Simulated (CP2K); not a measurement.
# Near-edge X-ray absorption of hydroxyacetylene by TDDFT, part 2 of 2

Wanted: line positions and strengths at the C K and O K edges of hydroxyacetylene.

CP2K 2026.2; core excitations of hydroxyacetylene by linear-response TDDFT with core-valence separation.

So far. Step 2 (Relaxing the start structure): The optimisation converged. Bond lengths (Å): C1–C2 1.210, C2–O3 1.320, C–H 1.068, O–H 0.976. Step 4 (GW2X correction, C K edge): Against PBEh(45%) in aug-cc-pVTZ, the leading lines move by +4.54 eV (C1, to 286.39) and +4.56 eV (C2, to 288.00).

## (5) O K edge, PBEh(45%), aug-cc-pVTZ

Level of this step: core excitations by linear-response TDDFT with core-valence separation, all-electron GAPW, PBEh(45%) (CP2K).

One atom of each bonding pattern is excited: O3 (bonded to C and H).

run.inp

```
&GLOBAL
  PROJECT mol
  RUN_TYPE ENERGY
  PRINT_LEVEL LOW
  PREFERRED_DIAG_LIBRARY SCALAPACK
&END GLOBAL
&FORCE_EVAL
  &DFT
    BASIS_SET_FILE_NAME EMSL_BASIS_SETS
    POTENTIAL_FILE_NAME POTENTIAL
    AUTO_BASIS RI_XAS MEDIUM
    CHARGE 0
    &MGRID
      CUTOFF 300
      REL_CUTOFF 50
      NGRIDS 5
    &END MGRID
    &QS
      METHOD GAPW
    &END QS
    &POISSON
      PERIODIC NONE
      PSOLVER WAVELET
    &END POISSON
    &SCF
      SCF_GUESS RESTART
      EPS_SCF 1.0E-07
      MAX_SCF 60
    &END SCF
    &XC
      &XC_FUNCTIONAL
        &HYB_GGA_XC_PBEH
          _BETA 0.45
        &END HYB_GGA_XC_PBEH
      &END XC_FUNCTIONAL
      &HF
        FRACTION 0.45
        &MEMORY
          MAX_MEMORY 4800
        &END MEMORY
      &END HF
    &END XC
    &XAS_TDP
      &DONOR_STATES
        DEFINE_EXCITED BY_INDEX
        ATOM_LIST 3
        STATE_TYPES 1s
        N_SEARCH 3
        LOCALIZE
      &END DONOR_STATES
      TAMM_DANCOFF T
      N_EXCITED 30
      GRID O 150 200
      &KERNEL
        RI_REGION 3
        &XC_FUNCTIONAL
          &HYB_GGA_XC_PBEH
            _BETA 0.45
          &END HYB_GGA_XC_PBEH
        &END XC_FUNCTIONAL
        &EXACT_EXCHANGE
          FRACTION 0.45
        &END EXACT_EXCHANGE
      &END KERNEL
    &END XAS_TDP
    &LOCALIZE
    &END LOCALIZE
  &END DFT
  &SUBSYS
    &CELL
      ABC 12 12 12
      PERIODIC NONE
    &END CELL
    &TOPOLOGY
      &CENTER_COORDINATES
      &END CENTER_COORDINATES
    &END TOPOLOGY
    &COORD
      C     1.088341    0.034276   -0.293723
      C    -0.108531   -0.026273   -0.124378
      O    -1.423506   -0.111045   -0.044709
      H     2.147492    0.088699   -0.418855
      H    -1.703796    0.014343    0.881666
    &END COORD
    &KIND C
      BASIS_SET aug-cc-pVTZ
      POTENTIAL ALL
    &END KIND
    &KIND O
      BASIS_SET aug-cc-pVTZ
      POTENTIAL ALL
    &END KIND
    &KIND H
      BASIS_SET aug-cc-pVTZ
      POTENTIAL ALL
    &END KIND
  &END SUBSYS
&END FORCE_EVAL
```

Run with:

```bash
OMP_NUM_THREADS=2 cp2k.psmp -i run.inp -o run.out
```

Numbers of over 12 decimals in the logs are rounded to 6 here.

The program printed:

```text
 [... SCF ...]
 Total energy:                                              -152.427650
 [...]
  # Start of calculations for donor state of type 1s for atom   3 of kind O
    The following localized MO(s) have been associated with the donor state(s)
    based on the overlap with the components of a minimal STO basis:
                                             Spin   MO index     overlap(sum)
                                                1          1          0.99900
    The next best overlap for spin 1 is 0.00000 for MO with index    1
    Mulliken population analysis retricted to the associated MO(s) yields:
                                                  Spin  MO index     charge
                                                     1         1      0.999
    Calculations done:
    First singlet XAS excitation energy (eV):                530.932807
  !===========================================================================!
  !     End of TDDFPT driven X-rays absorption spectroscopy calculations      !
  !===========================================================================!
 ENERGY| Total FORCE_EVAL ( QS ) energy [hartree]           -152.427650
```

Run time: 20 s. Hardware: 2 threads of Arm Neoverse V1, shared host; peak memory 1.9 GiB.

184 basis functions. The leading line of an atom is its first one with 35 % of the strongest within 2.5 eV of its lowest line over the strength cut. The first lines with a strength over 0.0015, states within 0.01 eV together:

```
                  atom  energy (eV)  states  strength, one atom
O3 (bonded to C and H)       530.93       1              0.0174
                             532.97       1              0.0247
                             533.51       1              0.0176
                             533.76       1              0.0139
                             534.25       1              0.0039
                             534.42       1              0.0058
                             534.51       1              0.0016
```

On this uncorrected scale the thresholds (GW2X ionisation energy less its shift, from the run below) lie at O3 534.9 eV; lines above them are discretised continuum.

Broadened with Gaussians of full width 0.5 eV, alike atoms added (oscillator strength per eV; rows of zeros left out):

```
E (eV)    sum
530.50  0.004
530.75  0.023
531.00  0.031
531.25  0.011
531.50  0.001
532.50  0.004
532.75  0.027
533.00  0.048
533.25  0.038
533.50  0.047
533.75  0.044
534.00  0.022
534.25  0.019
534.50  0.022
534.75  0.026
535.00  0.024
535.25  0.007
535.50  0.001
535.75  0.002
536.00  0.004
536.25  0.004
536.50  0.010
536.75  0.014
537.00  0.009
537.25  0.010
537.50  0.012
537.75  0.005
538.00  0.001
538.25  0.002
538.50  0.001
538.75  0.002
539.00  0.007
539.25  0.008
539.50  0.009
539.75  0.012
540.00  0.006
540.25  0.002
540.50  0.004
540.75  0.006
541.00  0.004
541.25  0.003
541.50  0.006
541.75  0.010
542.00  0.008
542.25  0.005
542.50  0.002
543.00  0.001
543.25  0.002
```

## (6) GW2X correction, O K edge

Changed: GW2X switched on. The orbitals of the earlier run with this functional and basis are copied in, so most of the SCF is skipped.

Edit run.inp of step 5 so:

```diff
@@ -64,2 +64,4 @@
       &END KERNEL
+      &GW2X
+      &END GW2X
     &END XAS_TDP
```

The program printed:

```text
 [... SCF ...]
 Total energy:                                              -152.427650
 [...]
  # Start of calculations for donor state of type 1s for atom   3 of kind O
    The following localized MO(s) have been associated with the donor state(s)
    based on the overlap with the components of a minimal STO basis:
                                             Spin   MO index     overlap(sum)
                                                1          1          0.99900
[...]
4                        0.000042
      Final GW2X shift for this donor MO (eV):   3.895083
    Calculations done:
    First singlet XAS excitation energy (eV):                534.827890
    Ionization potentials for XPS (GW2X):                    538.784787
  !===========================================================================!
  !     End of TDDFPT driven X-rays absorption spectroscopy calculations      !
  !===========================================================================!
 ENERGY| Total FORCE_EVAL ( QS ) energy [hartree]           -151.719785
```

The job ended after 22 s (2 threads; peak memory 2 GiB; 38 s of CPU time).

The closing ENERGY line (-151.720 Ha) differs from the SCF total energy (-152.428 Ha); it is printed after the GW2X step and isn't used here.

Against PBEh(45%) in aug-cc-pVTZ, the leading line moves by +3.90 eV, to 534.83 eV.

```
atom  GW2X shift (eV)  core ionisation energy (eV)  leading line (eV)  term value (eV)
  O3             3.90                       538.78             534.83             3.95
```

## (7) Another functional, O K edge

Changed: functional from PBEh(45%) to PBEh(60%).

Edit run.inp of step 5 so:

```diff
@@ -25,3 +25,3 @@
     &SCF
-      SCF_GUESS RESTART
+      SCF_GUESS ATOMIC
       EPS_SCF 1.0E-07
@@ -32,3 +32,3 @@
         &HYB_GGA_XC_PBEH
-          _BETA 0.45
+          _BETA 0.60
         &END HYB_GGA_XC_PBEH
@@ -36,3 +36,3 @@
       &HF
-        FRACTION 0.45
+        FRACTION 0.6
         &MEMORY
@@ -57,3 +57,3 @@
           &HYB_GGA_XC_PBEH
-            _BETA 0.45
+            _BETA 0.60
           &END HYB_GGA_XC_PBEH
@@ -61,3 +61,3 @@
         &EXACT_EXCHANGE
-          FRACTION 0.45
+          FRACTION 0.6
         &END EXACT_EXCHANGE
```

The program printed:

```text
 [... SCF ...]
 Total energy:                                              -152.431273
 [...]
  # Start of calculations for donor state of type 1s for atom   3 of kind O
    The following localized MO(s) have been associated with the donor state(s)
    based on the overlap with the components of a minimal STO basis:
                                             Spin   MO index     overlap(sum)
                                                1          1          0.99880
    The next best overlap for spin 1 is 0.00000 for MO with index    1
    Mulliken population analysis retricted to the associated MO(s) yields:
                                                  Spin  MO index     charge
                                                     1         1      0.999
    Calculations done:
    First singlet XAS excitation energy (eV):                537.028596
  !===========================================================================!
  !     End of TDDFPT driven X-rays absorption spectroscopy calculations      !
  !===========================================================================!
 ENERGY| Total FORCE_EVAL ( QS ) energy [hartree]           -152.431273
```

The job ended after 58 s (2 threads; peak memory 1.9 GiB; 1.7 min of CPU time).

Against PBEh(45%) in aug-cc-pVTZ, the leading line moves by +6.10 eV, to 537.03 eV; the strength of O3's goes from 0.0174 to 0.0241. The next line of O3 over the strength cut lies 1.98 eV higher, against 2.04.

## (8) GW2X on another functional, O K edge

Changed: functional from PBEh(45%) to PBEh(60%) and GW2X switched on. The orbitals of the earlier run with this functional and basis are copied in, so most of the SCF is skipped.

Edit run.inp of step 5 so:

```diff
@@ -32,3 +32,3 @@
         &HYB_GGA_XC_PBEH
-          _BETA 0.45
+          _BETA 0.60
         &END HYB_GGA_XC_PBEH
@@ -36,3 +36,3 @@
       &HF
-        FRACTION 0.45
+        FRACTION 0.6
         &MEMORY
@@ -57,3 +57,3 @@
           &HYB_GGA_XC_PBEH
-            _BETA 0.45
+            _BETA 0.60
           &END HYB_GGA_XC_PBEH
@@ -61,5 +61,7 @@
         &EXACT_EXCHANGE
-          FRACTION 0.45
+          FRACTION 0.6
         &END EXACT_EXCHANGE
       &END KERNEL
+      &GW2X
+      &END GW2X
     &END XAS_TDP
```

The program printed:

```text
 [... SCF ...]
 Total energy:                                              -152.431273
 [...]
  # Start of calculations for donor state of type 1s for atom   3 of kind O
    The following localized MO(s) have been associated with the donor state(s)
    based on the overlap with the components of a minimal STO basis:
                                             Spin   MO index     overlap(sum)
                                                1          1          0.99880
[...]
4                        0.000036
      Final GW2X shift for this donor MO (eV):  -3.390266
    Calculations done:
    First singlet XAS excitation energy (eV):                533.638327
    Ionization potentials for XPS (GW2X):                    538.960355
  !===========================================================================!
  !     End of TDDFPT driven X-rays absorption spectroscopy calculations      !
  !===========================================================================!
 ENERGY| Total FORCE_EVAL ( QS ) energy [hartree]           -151.723472
```

Wall time 23 s (2 threads); peak memory 2 GiB.

The closing ENERGY line (-151.723 Ha) differs from the SCF total energy (-152.431 Ha); it is printed after the GW2X step and isn't used here.

Against PBEh(45%) in aug-cc-pVTZ, the leading line moves by +2.71 eV, to 533.64 eV. The next line of O3 over the strength cut lies 1.98 eV higher, against 2.04.

```
atom  GW2X shift (eV)  core ionisation energy (eV)  leading line (eV)  term value (eV)
  O3            -3.39                       538.96             533.64             5.32
```

## (9) The C K edge level by level

```
           level  exact exchange (%)  C1 (eV)  C2 (eV)
       PBEh(45%)                  45   281.85   283.44
PBEh(45%) + GW2X                  45   286.39   288.00
```

Leading lines.

## (10) The O K edge level by level

```
           level  exact exchange (%)  O3 (eV)
       PBEh(45%)                  45   530.93
       PBEh(60%)                  60   537.03
PBEh(45%) + GW2X                  45   534.83
PBEh(60%) + GW2X                  60   533.64
```

Leading lines.

## (11) Results

| Property | Result |
| --- | --- |
| C 1s ionisation energy, PBEh(45%) + GW2X | C1 290.14 and C2 292.03 eV |
| O 1s ionisation energy, PBEh(45%) + GW2X | O3 538.78 eV |
| C K edge, leading lines, PBEh(45%) + GW2X | C1 286.39 eV and C2 288.00 eV |
| O K edge, leading lines, PBEh(45%) + GW2X | O3 534.83 eV |

What this shows: At PBEh(45%) + GW2X the leading lines run from C1 (bonded to C and H) to C2 (bonded to C and O) over 1.61 eV. With GW2X the ionisation energy of O3 follows the functional less (538.78 and 538.96 eV) than the term value does (3.95 and 5.32 eV). At the O K edge the leading line of O3 moves from 530.9 eV (PBEh(45%)) to 537.0 eV (PBEh(60%)); with GW2X it lies at 534.8 eV (PBEh(45%)) and 533.6 eV (PBEh(60%)). Not shown: PBE at the C K edge, which gave a spurious low root or one that runs against the share of exact exchange. Lines are vertical, at one geometry, with no vibrational structure. GW2X ionisation energies and lines can be off by 1 to 2 eV either way, and a good line position may hide errors that cancel. These values hold no scalar relativity, about 0.1 eV for C 1s. Rydberg lines, and the discretised continuum above threshold, depend on the basis and the box.

[Banner, clock and machine lines of the logs are left out without a mark of their own.]

[Logs are printed without paths, hosts, clocks, repeated set-up lines and the standing remarks that a program may print on its own settings, such as how far it seeks lower states.]

[Hosts, paths, dates, database ids (printed as entryN), source tags and the programs' standing remarks are cut or masked in the printed files.]
